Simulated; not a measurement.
# A GaN/AlN heterostructure: alignment and tunnelling, part 2 of 5

Wanted: offsets, T(E) and decay with thickness for GaN/AlN. The lead is GaN zinc blende(111) and the layer set into it AlN zinc blende(111), on a common net of side 3.164 Å (-1.7 % and +1.7 % against typed lattice constants near PBE's). Layer spacings come from each crystal relaxed along the normal on that net, and the joins take bond lengths estimated from both crystals. The first steps treat the bulk crystals alone. r2SCAN has lattice constants of its own, so the true strain differs. A measured valence offset exists (0.60 eV, GaN higher) and is compared at the end.

r2SCAN DFT, plane waves, PAW files (the session's first sound run).

So far. Step 3 (Band edges, strain -0.0166, crystal GaN zinc …): The searched edges give 2.20 eV, as on the mesh.

### Step 4. Relaxing along the normal, strain 0.0169, crystal AlN zinc blende(111)

System of this step: AlN. The structure is trigonal, space group R3m (No. 160). The conventional cell has a = 3.164 Å, b = 3.164 Å, c = 7.531 Å, α = 90.00°, β = 90.00°, γ = 120.00°. Nearest to Al lie 4 N at 1.88 to 1.93 Å. N has 4 Al at 1.88 to 1.93 Å nearest. Farther neighbours and most contacts between anions are not listed.

The crystal is held to the common net and relaxed along the normal.

Input file input.yaml:

```yaml
crystal:
  lattice:
    - [3.164, 0.0, 0.0]
    - [-1.582, 2.7401043776, 0.0]
    - [0.0, 0.0, 7.5306101583]
  atoms:
    - { symbol: Al, position: [0.0, 0.0, 0.0] }
    - { symbol: "N", position: [0.0, 0.0, 0.25] }
    - { symbol: Al, position: [0.3333333333, 0.6666666667, 0.3333333333] }
    - { symbol: "N", position: [0.3333333333, 0.6666666667, 0.5833333333] }
    - { symbol: Al, position: [0.6666666667, 0.3333333333, 0.6666666667] }
    - { symbol: "N", position: [0.6666666667, 0.3333333333, 0.9166666667] }
kpoints:
  mp_grid: { grid: [8, 8, 4] }
scf:
  occupations: { method: fixed }
  max_iter: 120
hamiltonian:
  xc: r2scan
output: {}
relax:
  f_tol: 0.01
  max_steps: 40
  cell: { fix: [a, b, angles] }
```

Launch:

```bash
$ dft run input.yaml --threads 4 --pin off --max-ram 16384MiB --backend cpu --events-out ev --progress --plain --runs-dir out
```

Numbers of over 12 decimals in the logs are rounded to 6 here.

Output:

```text
[...]
Crystal: 6 atoms, lattice volume = 65.288 Å³
Basis set: ecut = 500 eV, 1623 PW (Γ), exchange–correlation on 96×96×240 points (64 copies of the dense FFT grid, shifted against one another)
Bands: 18, of which v1, the nominal top of the filled ones, is band 12 counted from 1 (11 counted from 0)
Symmetry: 18 space group operations
[...]
k-points: 35 of 256 (time reversal used)
[...]
SCF iter   1: F=—  HF=-2784.995563 eV  |F-HF|=—  |Δ(HF+E_count)|=         —  Δρ=6.89e-3  dr2=3.42e-2  dr2_τ=4.19e-1  ethr=1.77e-3  ⟨swp⟩=4.8  Hψ=3030  notcnv=0  defer=131
[...]
SCF iter   7: F=-2785.192369 eV  HF=-2785.192369 eV  |F-HF|=5.62e-9  |Δ(HF+E_count)|=   6.76e-9  Δρ=3.78e-6  dr2=1.14e-8  dr2_τ=2.93e-10  ethr=4.17e-10  ⟨swp⟩=4.0  Hψ=1737  notcnv=0
SCF 1 converged in 7 iterations: F = -2785.192369 eV  dr2 = 1.14e-8
[...]
relax step   1: F+E_penalty+E_count = -2785.19236882 eV  Δ(F+E_penalty+E_count) = +0.000e0 eV  max|allowed force component| = 2.510e-1 eV/Å  Δτ_max = 0.0000 Å  P = -7.998 GPa  Ω = 65.288 Å³  fix = [a, b, alpha, beta, gamma]  reactions: a -12.068, b -12.068 GPa  (7 SCF iters, dr2 threshold 1.00e-7 eV, accepted)
Crystal: 6 atoms, lattice volume = 65.084 Å³
[...]
SCF iter   4: F=-2785.196863 eV  HF=-2785.196862 eV  |F-HF|=4.97e-8  |Δ(HF+E_count)|=   1.53e-6  Δρ=3.41e-5  dr2=3.55e-7  dr2_τ=2.49e-8  ethr=2.50e-9  ⟨swp⟩=2.8  Hψ=2164  notcnv=0
SCF 2 converged in 4 iterations: F = -2785.196863 eV  dr2 = 3.55e-7
[...]
relax step   2: F+E_penalty+E_count = -2785.19686253 eV  Δ(F+E_penalty+E_count) = -4.494e-3 eV  max|allowed force component| = 1.610e-1 eV/Å  Δτ_max = 0.0042 Å  P = -7.488 GPa  Ω = 65.084 Å³  energy of the carried Pulay correction = +4.712e-5 eV  fix = [a, b, alpha, beta, gamma]  reactions: a -11.737, b -11.737 GPa  (4 SCF iters, dr2 threshold 6.00e-7 eV, accepted)
Crystal: 6 atoms, lattice volume = 65.183 Å³
[...]
SCF iter   5: F=-2785.199256 eV  HF=-2785.199256 eV  |F-HF|=1.35e-8  |Δ(HF+E_count)|=   3.27e-7  Δρ=8.54e-6  dr2=2.38e-8  dr2_τ=1.54e-9  ethr=2.50e-9  ⟨swp⟩=4.0  Hψ=1825  notcnv=0
SCF 3 converged in 5 iterations: F = -2785.199256 eV  dr2 = 2.38e-8
relax step   3: F+E_penalty+E_count = -2785.19925640 eV  Δ(F+E_penalty+E_count) = -2.394e-3 eV  max|allowed force component| = 3.051e-2 eV/Å  Δτ_max = 0.0061 Å  P = -7.895 GPa  Ω = 65.183 Å³  energy of the carried Pulay correction = +2.421e-5 eV  fix = [a, b, alpha, beta, gamma]  reactions: a -11.489, b -11.489 GPa  (5 SCF iters, dr2 threshold 6.00e-7 eV, accepted)
[...]
relax step   4: F+E_penalty+E_count = -2785.19951524 eV  Δ(F+E_penalty+E_count) = -2.588e-4 eV  max|allowed force component| = 4.597e-4 eV/Å  Δτ_max = 0.0006 Å  P = -7.649 GPa  Ω = 65.101 Å³  energy of the carried Pulay correction = +4.302e-5 eV  fix = [a, b, alpha, beta, gamma]  reactions: a -11.471, b -11.471 GPa  (4 SCF iters, dr2 threshold 6.00e-7 eV, accepted)
[...]
SCF iter   4: F=-2785.199476 eV  HF=-2785.199476 eV  |F-HF|=9.55e-12  |Δ(HF+E_count)|=  6.01e-10  Δρ=1.98e-7  dr2=1.21e-11  dr2_τ=1.39e-12  ethr=1.00e-12  ⟨swp⟩=3.0  Hψ=2479  notcnv=0
SCF 5 converged in 4 iterations: F = -2785.199476 eV  dr2 = 1.21e-11
relax step   5: F+E_penalty+E_count = -2785.19947639 eV  Δ(F+E_penalty+E_count) = +3.885e-5 eV  max|allowed force component| = 4.018e-4 eV/Å  Δτ_max = 0.0000 Å  P = -7.650 GPa  Ω = 65.101 Å³  fix = [a, b, alpha, beta, gamma]  reactions: a -11.471, b -11.471 GPa  stress off target by 7.13e-3 GPa on what of the cell is left free  SCF on the basis re-selected at this cell (its energy is not comparable with the rows above)  (4 SCF iters)
[...]
SCF converged after 4 iterations
Free energy (F): -2785.199476 eV
[...]
Internal energy: -2785.199476 eV  (E = F + TS)
E sigma→0 (E₀):  -2785.199476 eV
Fermi energy:    6.453882 eV
[...]
--- Forces (eV/Å), atoms counted from 1 ---
  atom   1  Al     0.00000000    -0.00000000    -0.00040009
  atom   2  N      0.00000000     0.00000000     0.00040355
  atom   3  Al     0.00000000    -0.00000000    -0.00040009
  atom   4  N      0.00000000     0.00000000     0.00040355
  atom   5  Al     0.00000000    -0.00000000    -0.00040009
  atom   6  N      0.00000000     0.00000000     0.00040355
  max |Σ_I F_I| component: 1.04e-5 eV/Å
--- Stress (GPa, compression-positive) ---
      -11.470941       0.000000      -0.000000
        0.000000     -11.470941       0.000000
       -0.000000      -0.000000      -0.007132
  P = ⅓ Tr σ = -7.6497 GPa (-76.497 kbar)
--- Relaxed structure (4 steps of the walk, 4 accepted, 1 SCFs on fresh bases) ---
[...]
cell:  # Å, volume = 65.1015 Å³
    - [3.164000, 0, 0]
    - [-1.582000, 2.740104, 0]
    - [0, 0, 7.509090]
  atoms:
    - { symbol: Al, position: [-2.2522173063639136e-19, 0, -0.00127849] }
    - { symbol: N, position: [2.2522173063639126e-19, 0, 0.251278] }
    - { symbol: Al, position: [0.333333, 0.666667, 0.332055] }
    - { symbol: N, position: [0.333333, 0.666667, 0.584612] }
    - { symbol: Al, position: [0.666667, 0.333333, 0.665388] }
    - { symbol: N, position: [0.666667, 0.333333, 0.917945] }
```

Run time: 6.8 s. Hardware: 4 threads of Arm Neoverse V2, shared host; peak memory 0.52 GiB.

Step by step:

```csv
step,energy less that of the first step (eV),largest force component (eV/Å),pressure (GPa),volume (Å³)
1,0.0000,0.2510,-8.00,65.29
2,-0.0045,0.1610,-7.49,65.08
3,-0.0069,0.0305,-7.89,65.18
4,-0.0071,0.0005,-7.65,65.10
5*,-0.0071,0.0004,-7.65,65.10
```

Relaxation steps marked * repeat the geometry before them on a plane-wave basis chosen anew for their cell, so energy and pressure can jump there.

Forces are held to the 18 operations that the run works with; a distortion that breaks them can't arise in this run.

```csv
"conventional cell, symmetrised",before,after,change
a (Å),3.164,3.164,+0.0 %
b (Å),3.164,3.164,+0.0 %
c (Å),7.531,7.509,-0.3 %
volume (Å³/atom),10.88,10.85,-0.3 %
```

The relaxed structure:

```xyz
6
Lattice="3.1640 0.0000 0.0000 -1.5820 2.7401 0.0000 0.0000 0.0000 7.5091" Properties=species:S:1:pos:R:3 pbc="T T T"
Al    0.0000    0.0000   -0.0096
N     0.0000    0.0000    1.8869
Al    0.0000    1.8267    2.4934
N     0.0000    1.8267    4.3899
Al    1.5820    0.9134    4.9965
N     1.5820    0.9134    6.8929
```

Numbers from this step:

| Item | Value |
| --- | --- |
| free energy | -2785.1995 eV |
| Fermi energy | 6.454 eV |
| pressure | -7.650 GPa |

The relaxation ends with a largest force component of 4.0e-4 eV/Å.

### Step 5. Band edges, strain 0.0169, crystal AlN zinc blende(111)

The band edges of the next crystal.

Input file input.yaml:

```yaml
crystal:
  lattice:
    - [3.164, 0.0, 0.0]
    - [-1.582, 2.7401043776, 0.0]
    - [0.0, 0.0, 7.50909048]
  atoms:
    - { symbol: Al, position: [0.0, 0.0, -0.0012784909] }
    - { symbol: "N", position: [0.0, 0.0, 0.2512784909] }
    - { symbol: Al, position: [0.3333333333, 0.6666666667, 0.3320548425] }
    - { symbol: "N", position: [0.3333333333, 0.6666666667, 0.5846118242] }
    - { symbol: Al, position: [0.6666666667, 0.3333333333, 0.6653881758] }
    - { symbol: "N", position: [0.6666666667, 0.3333333333, 0.9179451575] }
kpoints:
  mp_grid: { grid: [12, 12, 4] }
  band_path: { path: [VBM, CBM], npoints: 24 }
scf:
  occupations: { method: fixed }
  max_iter: 120
hamiltonian:
  xc: r2scan
output:
  eigenvalues: true
checkpoint:
  write: AlN.run
  compress: false
  write_wavefunctions: false
```

Output:

```text
[...]
Crystal: 6 atoms, lattice volume = 65.101 Å³
Basis set: ecut = 500 eV, 1623 PW (Γ), exchange–correlation on 96×96×240 points (64 copies of the dense FFT grid, shifted against one another)
Bands: 18, of which v1, the nominal top of the filled ones, is band 12 counted from 1 (11 counted from 0)
Symmetry: 18 space group operations
[...]
k-points: 69 of 576 (time reversal used)
[...]
SCF iter   1: F=—  HF=-2785.001720 eV  |F-HF|=—  |Δ(HF+E_count)|=         —  Δρ=6.90e-3  dr2=3.41e-2  dr2_τ=4.21e-1  ethr=1.77e-3  ⟨swp⟩=4.7  Hψ=5982  notcnv=0  defer=253
[...]
SCF iter   7: F=-2785.199587 eV  HF=-2785.199587 eV  |F-HF|=4.06e-9  |Δ(HF+E_count)|=   6.07e-9  Δρ=3.39e-6  dr2=9.07e-9  dr2_τ=1.95e-10  ethr=4.17e-10  ⟨swp⟩=2.0  Hψ=2346  notcnv=0
SCF 1 converged in 7 iterations: F = -2785.199587 eV  dr2 = 9.07e-9
[...]
SCF converged after 7 iterations
Free energy (F): -2785.199587 eV
[...]
Internal energy: -2785.199587 eV  (E = F + TS)
E sigma→0 (E₀):  -2785.199587 eV
Fermi energy:    6.453761 eV
[...]
--- Band table (eV; the first three rows and the last of 69) ---
  k-point 0: bands = [... 8 lower, 5.7884, 6.2148, 6.2148, 6.4538, 10.7431, 13.5028, 13.5028, 17.4373, ... 2 higher]
  k-point 1: bands = [... 8 lower, 5.9204, 5.9204, 6.1727, 6.1727, 11.2205, 12.9699, 13.7685, 16.9762, ... 2 higher]
  k-point 2: bands = [... 8 lower, 6.0621, 6.0621, 6.0621, 6.0621, 12.1454, 12.1454, 13.8470, 16.8087, ... 2 higher]
  k-point 68: bands = [... 8 lower, 3.4598, 4.7450, 4.7450, 4.7450, 13.4137, 13.4137, 13.4137, 17.1220, ... 2 higher]
```

Wall time 7.8 s (4 threads); peak memory 0.53 GiB; 30 s of CPU time.

Numbers from this step:

```
free energy         : -2785.1996 eV
gap on the k-mesh   : 3.729 eV
gap on path         : 3.729 eV, by band count; negative where bands overlap
edge places on path : 0, 1.147 1/A along the path
```

The electronic bands at the labelled points (eV, zero at the Fermi level (highest filled level under fixed occupations); v1 is the highest filled band, c1 the lowest empty one):

```csv
point,v4,v3,v2,v1,c1,c2,c3
VBM,-0.67,-0.24,-0.24,0.00,4.29,7.05,7.05
halfway,-1.54,-0.76,-0.68,-0.38,5.92,6.61,8.19
CBM,-1.64,-1.64,-1.07,-1.07,3.73,7.56,7.56
```

The searched edges give 3.73 eV, as on the mesh.

### Step 6. T(E) of the stack, stack GaN 14 / AlN 2, barrier thickness 2.52 Å

This step: r2SCAN DFT, plane waves, PAW files; ballistic transmission by layer matching, the first crystal as both leads.

System of this step: GaN (14) / AlN (2). The cell holds 16 atoms: 8 N, 7 Ga and 1 Al. Cell: a = 3.164 Å, b = 3.164 Å, c = 20.802 Å, α = 85.6°, β = 94.4°, γ = 120.0°. Regions: 0: GaN, 14 atoms (7 N and 7 Ga); 1: AlN, 2 atoms (1 N and 1 Al). The structure's axis is c.

The layer is set into the first crystal, whose middle serves as both leads. T(E) is solved over a window about the lead's gap, at the wavevectors (0, 0).

Input file input.yaml:

```yaml
crystal:
  lattice:
    - [3.164, 0.0, 0.0]
    - [-1.582, 2.7401043776, 0.0]
    - [-1.582, 0.9133681259, 20.7216779213]
  atoms:
    - { symbol: "N", position: [0.0, 0.0, 0.0] }
    - { symbol: Ga, position: [0.3438909534, 0.6561090466, 0.0316728603] }
    - { symbol: "N", position: [0.3752003413, 0.6247996587, 0.125601024] }
    - { symbol: Ga, position: [0.7190912948, 0.2809087052, 0.1572738843] }
    - { symbol: "N", position: [0.7504006827, 0.2495993173, 0.251202048] }
    - { symbol: Ga, position: [0.0942916361, -0.0942916361, 0.2828749083] }
    - { symbol: "N", position: [0.125601024, -0.125601024, 0.376803072] }
    - { symbol: Ga, position: [0.4694919774, 0.5305080226, 0.4084759323] }
    - { symbol: "N", position: [0.5008013653, 0.4991986347, 0.502404096] }
    - { symbol: Ga, position: [0.8446923188, 0.1553076812, 0.5340769563] }
    - { symbol: "N", position: [0.8760017067, 0.1239982933, 0.62800512] }
    - { symbol: Ga, position: [0.2198926601, -0.2198926601, 0.6596779803] }
    - { symbol: "N", position: [0.251202048, -0.251202048, 0.753606144] }
    - { symbol: Ga, position: [0.5950930014, 0.4049069986, 0.7852790043] }
    - { symbol: "N", position: [0.626081663, 0.373918337, 0.8782449889] }
    - { symbol: Al, position: [0.9691722006, 0.0308277994, 0.9075166017] }
kpoints:
  mp_grid: { grid: [12, 12, 1] }
scf:
  occupations: { method: fixed }
  max_iter: 120
hamiltonian:
  xc: r2scan
output:
  eigenvalues: true
  transmission:
    leads: [[6, 8]]
    kpoints: [[0.0, 0.0]]
    e_range: [-1.5, 4.2]
    de: 0.07
  write_potential: true
  write_density: true
  volumetric_format: npy
```

Output:

```text
Warning: crystal.symmetry: narrowed to the stabiliser of the k-point mesh — unitary ops 6 → 2; excluded 4 operations that carry a point of the 12×12×1 mesh (shift [0, 0, 0]) off the mesh (the run samples exactly the mesh kpoints.mp_grid names, as under crystal.symmetry.detect: false, and its converged state has the mesh's symmetry, not the crystal's; ε∞, the Born charges and the force constants of a linear response (`dielectric:` by the response, `phonons.method: dfpt`) are averaged over those of the crystal's operations that the state keeps within a tolerance, where `mesh_tensors`, `unaveraged_element` or `gamma_mean_max_change_ev_ang2` stands beside them; [rest of the remark cut]
[...]
Crystal: 16 atoms, lattice volume = 179.651 Å³
Basis set: ecut = 500 eV, 4533 PW (Γ), exchange–correlation on 96×96×640 points (64 copies of the dense FFT grid, shifted against one another)
Bands: 83, of which v1, the nominal top of the filled ones, is band 67 counted from 1 (66 counted from 0)
Symmetry: 2 space group operations
k-points: 43 of 144 (time reversal used)
[...]
SCF iter   1: F=—  HF=-30162.701934 eV  |F-HF|=—  |Δ(HF+E_count)|=         —  Δρ=1.19e-2  dr2=1.14e-1  dr2_τ=8.25e-1  ethr=1.77e-3  ⟨swp⟩=4.5  Hψ=11545  notcnv=0  defer=566
[...]
SCF iter   9: F=-30162.991558 eV  HF=-30162.991558 eV  |F-HF|=5.60e-9  |Δ(HF+E_count)|=   2.06e-8  Δρ=2.20e-6  dr2=8.46e-9  dr2_τ=1.47e-10  ethr=7.46e-11  ⟨swp⟩=3.0  Hψ=7834  notcnv=0
SCF 1 converged in 9 iterations: F = -30162.991558 eV  dr2 = 8.46e-9
[...]
transmission: 4 of 29 steps passed
transmission: 12 of 29 steps passed
[...]
transmission: 29 of 29 steps passed
SCF converged after 9 iterations
Free energy (F): -30162.991558 eV
[...]
Internal energy: -30162.991558 eV  (E = F + TS)
E sigma→0 (E₀):  -30162.991558 eV
Fermi energy:    9.305008 eV
[...]
--- Band table (eV; the first three rows and the last of 43) ---
  k-point 0: bands = [... 63 lower, 9.1703, 9.1978, 9.3050, 9.3050, 11.6569, 12.7138, 12.8735, 14.0212, ... 12 higher]
  k-point 1: bands = [... 63 lower, 8.9104, 9.1190, 9.1364, 9.2331, 12.2309, 13.0522, 13.2456, 14.3442, ... 12 higher]
  k-point 2: bands = [... 63 lower, 8.7254, 8.8771, 8.9333, 9.0528, 13.2134, 13.6760, 13.9673, 14.8452, ... 12 higher]
  k-point 42: bands = [... 63 lower, 7.9022, 8.0096, 8.2346, 8.2749, 12.9464, 13.6896, 13.8485, 14.6843, ... 12 higher]
--- Transmission ---
  basis      : 85 plane waves across, 29 finite elements along
  points     : 1, as listed
  energies   : 82 from -1.500000 to 4.170000 eV about the Fermi level, 0.070000 eV apart; the leads are filled to 1.175939 eV, and channels, transmission and decay are at 1.160000 eV
  crystal 0  : N1Ga1, at the sites [6, 8], period 2.6027 Å, over 18.22 Å; its Hamiltonian steps by up to 11.3 meV
    offset         : up to 0.0000 Å between an atom of the period and one for which it stands
    channels       : 0.000000e0 a spin
    conductance    : none, the energies end too early or step too widely for 300 K: set another output.transmission.e_range or a lower de, or, where they end at an eighth of basis.ecutwfc, a higher one
    slowest decay  : 0.1519 /Å at (0.0000, 0.0000)
  junction   : crystal 0 to crystal 0, 9.11 to 27.23 Å
    transmission   : 0.000000e0 a spin
[...]
```

The job ended after 35 s (4 threads; peak memory 1.3 GiB).

A gap read on the k-mesh alone can miss the band edges.

Numbers from this step:

- free energy: -30162.9916 eV
- Fermi energy: 9.305 eV
- gap on the k-mesh: 2.352 eV
- potential step in the lower lead: 11.3 meV
- slowest decay in the lead, at its filling level: 0.1519 Å⁻¹

One spin. The transmission, mean over the listed wavevectors by energy, zero at the highest filled level on the SCF mesh:

```csv
energy (eV),"transmission, mean over the listed wavevectors"
-1.50,0.849
-1.36,0.849
-1.22,0.848
-1.01,0.845
-0.87,0.978
-0.73,1.09
-0.66,1.10
-0.59,1.10
-0.45,1.05
-0.24,0.899
-0.10,0.663
-0.03,0.293
0.04,0
0.18,0
0.32,0
0.46,0
0.67,0
0.81,0
0.95,0
1.09,0
1.23,0
1.44,0
1.58,0
1.72,0
1.86,0
2.00,0
2.21,0
2.35,0.520
2.49,0.693
2.63,0.765
2.77,0.806
2.91,0.834
3.12,0.863
3.26,0.877
3.40,0.889
3.54,0.898
3.68,0.905
3.89,0.913
4.03,0.915
4.17,0.916
```

Lower lead, k parallel (0, 0); values up to 1.5 1/Å, a degenerate pair printed once or twice; energies at which all values exceed this have no row. Table of Im kz of the slowest decaying states by energy, zero at the highest filled level on the SCF mesh:

```csv
energy (eV),decay 1 (Å⁻¹),decay 2 (Å⁻¹),decay 3 (Å⁻¹),decay 4 (Å⁻¹)
-1.5000,0.572,0.572,-,-
-1.2200,0.409,-,-,-
-1.0100,0.187,0.187,-,-
-0.7300,-,-,-,-
-0.5200,-,-,-,-
-0.2400,-,-,-,-
-0.0300,-,-,-,-
0.2500,0.0943,0.313,0.313,-
0.5300,0.127,0.453,-,-
0.7400,0.141,0.522,1.50,-
1.0200,0.151,0.591,1.47,1.49
1.2300,0.152,0.630,1.45,1.48
1.5100,0.144,0.673,1.42,1.46
1.7200,0.131,0.699,1.40,1.45
2.0000,0.0978,0.728,1.36,1.43
2.2800,0.750,1.32,1.41,-
2.4900,0.765,1.30,1.40,1.40
2.7700,0.780,1.25,1.38,-
2.9800,0.790,1.22,1.36,-
3.2600,0.799,1.17,1.34,-
3.4700,0.805,1.14,1.33,-
3.7500,0.811,1.08,1.31,-
4.0300,0.814,1.02,1.29,-
```

Lower lead, k parallel (0, 0). Re kz of states that move upwards against energy, zero at the highest filled level on the SCF mesh:

```csv
energy (eV),channel 1 (Å⁻¹),channel 2 (Å⁻¹),channel 3 (Å⁻¹)
-1.50,-0.295,-,-
-1.36,-0.276,-,-
-1.22,-0.257,-,-
-1.01,-0.228,-,-
-0.87,-0.960,-0.960,-0.207
-0.73,-0.801,-0.801,-0.186
-0.59,-0.679,-0.679,-0.163
-0.45,-0.569,-0.569,-0.139
-0.24,-0.404,-0.404,-0.0971
-0.10,-0.275,-0.275,-0.0590
-0.03,-0.190,-0.190,-0.0269
0.04,-,-,-
0.18,-,-,-
0.32,-,-,-
0.46,-,-,-
0.67,-,-,-
0.81,-,-,-
0.95,-,-,-
1.09,-,-,-
1.23,-,-,-
1.44,-,-,-
1.58,-,-,-
1.72,-,-,-
1.86,-,-,-
2.00,-,-,-
2.21,-,-,-
2.35,0.0711,-,-
2.49,0.112,-,-
2.63,0.146,-,-
2.77,0.176,-,-
2.91,0.204,-,-
3.12,0.246,-,-
3.26,0.273,-,-
3.40,0.301,-,-
3.54,0.328,-,-
3.68,0.357,-,-
3.89,0.400,-,-
4.03,0.430,-,-
4.17,0.462,-,-
```

At the listed wavevectors the lead's channels close after -0.03 eV and open again at +2.28 eV (grid energies). At +2.48 eV, 0.2 eV over the upper of these grid energies, the mean transmission is 0.68, and at -0.23 eV it is 0.89. In the worse lead the potential repeats within 11 meV, which the program lets pass.

(Continued in part 3 of 5.)

[Logs are printed without paths, hosts, clocks, repeated set-up lines and the standing remarks that a program may print on its own settings, such as how far it seeks lower states.]

[Hosts, paths, dates, database ids (printed as entryN), source tags and the programs' standing remarks are cut or masked in the printed files.]
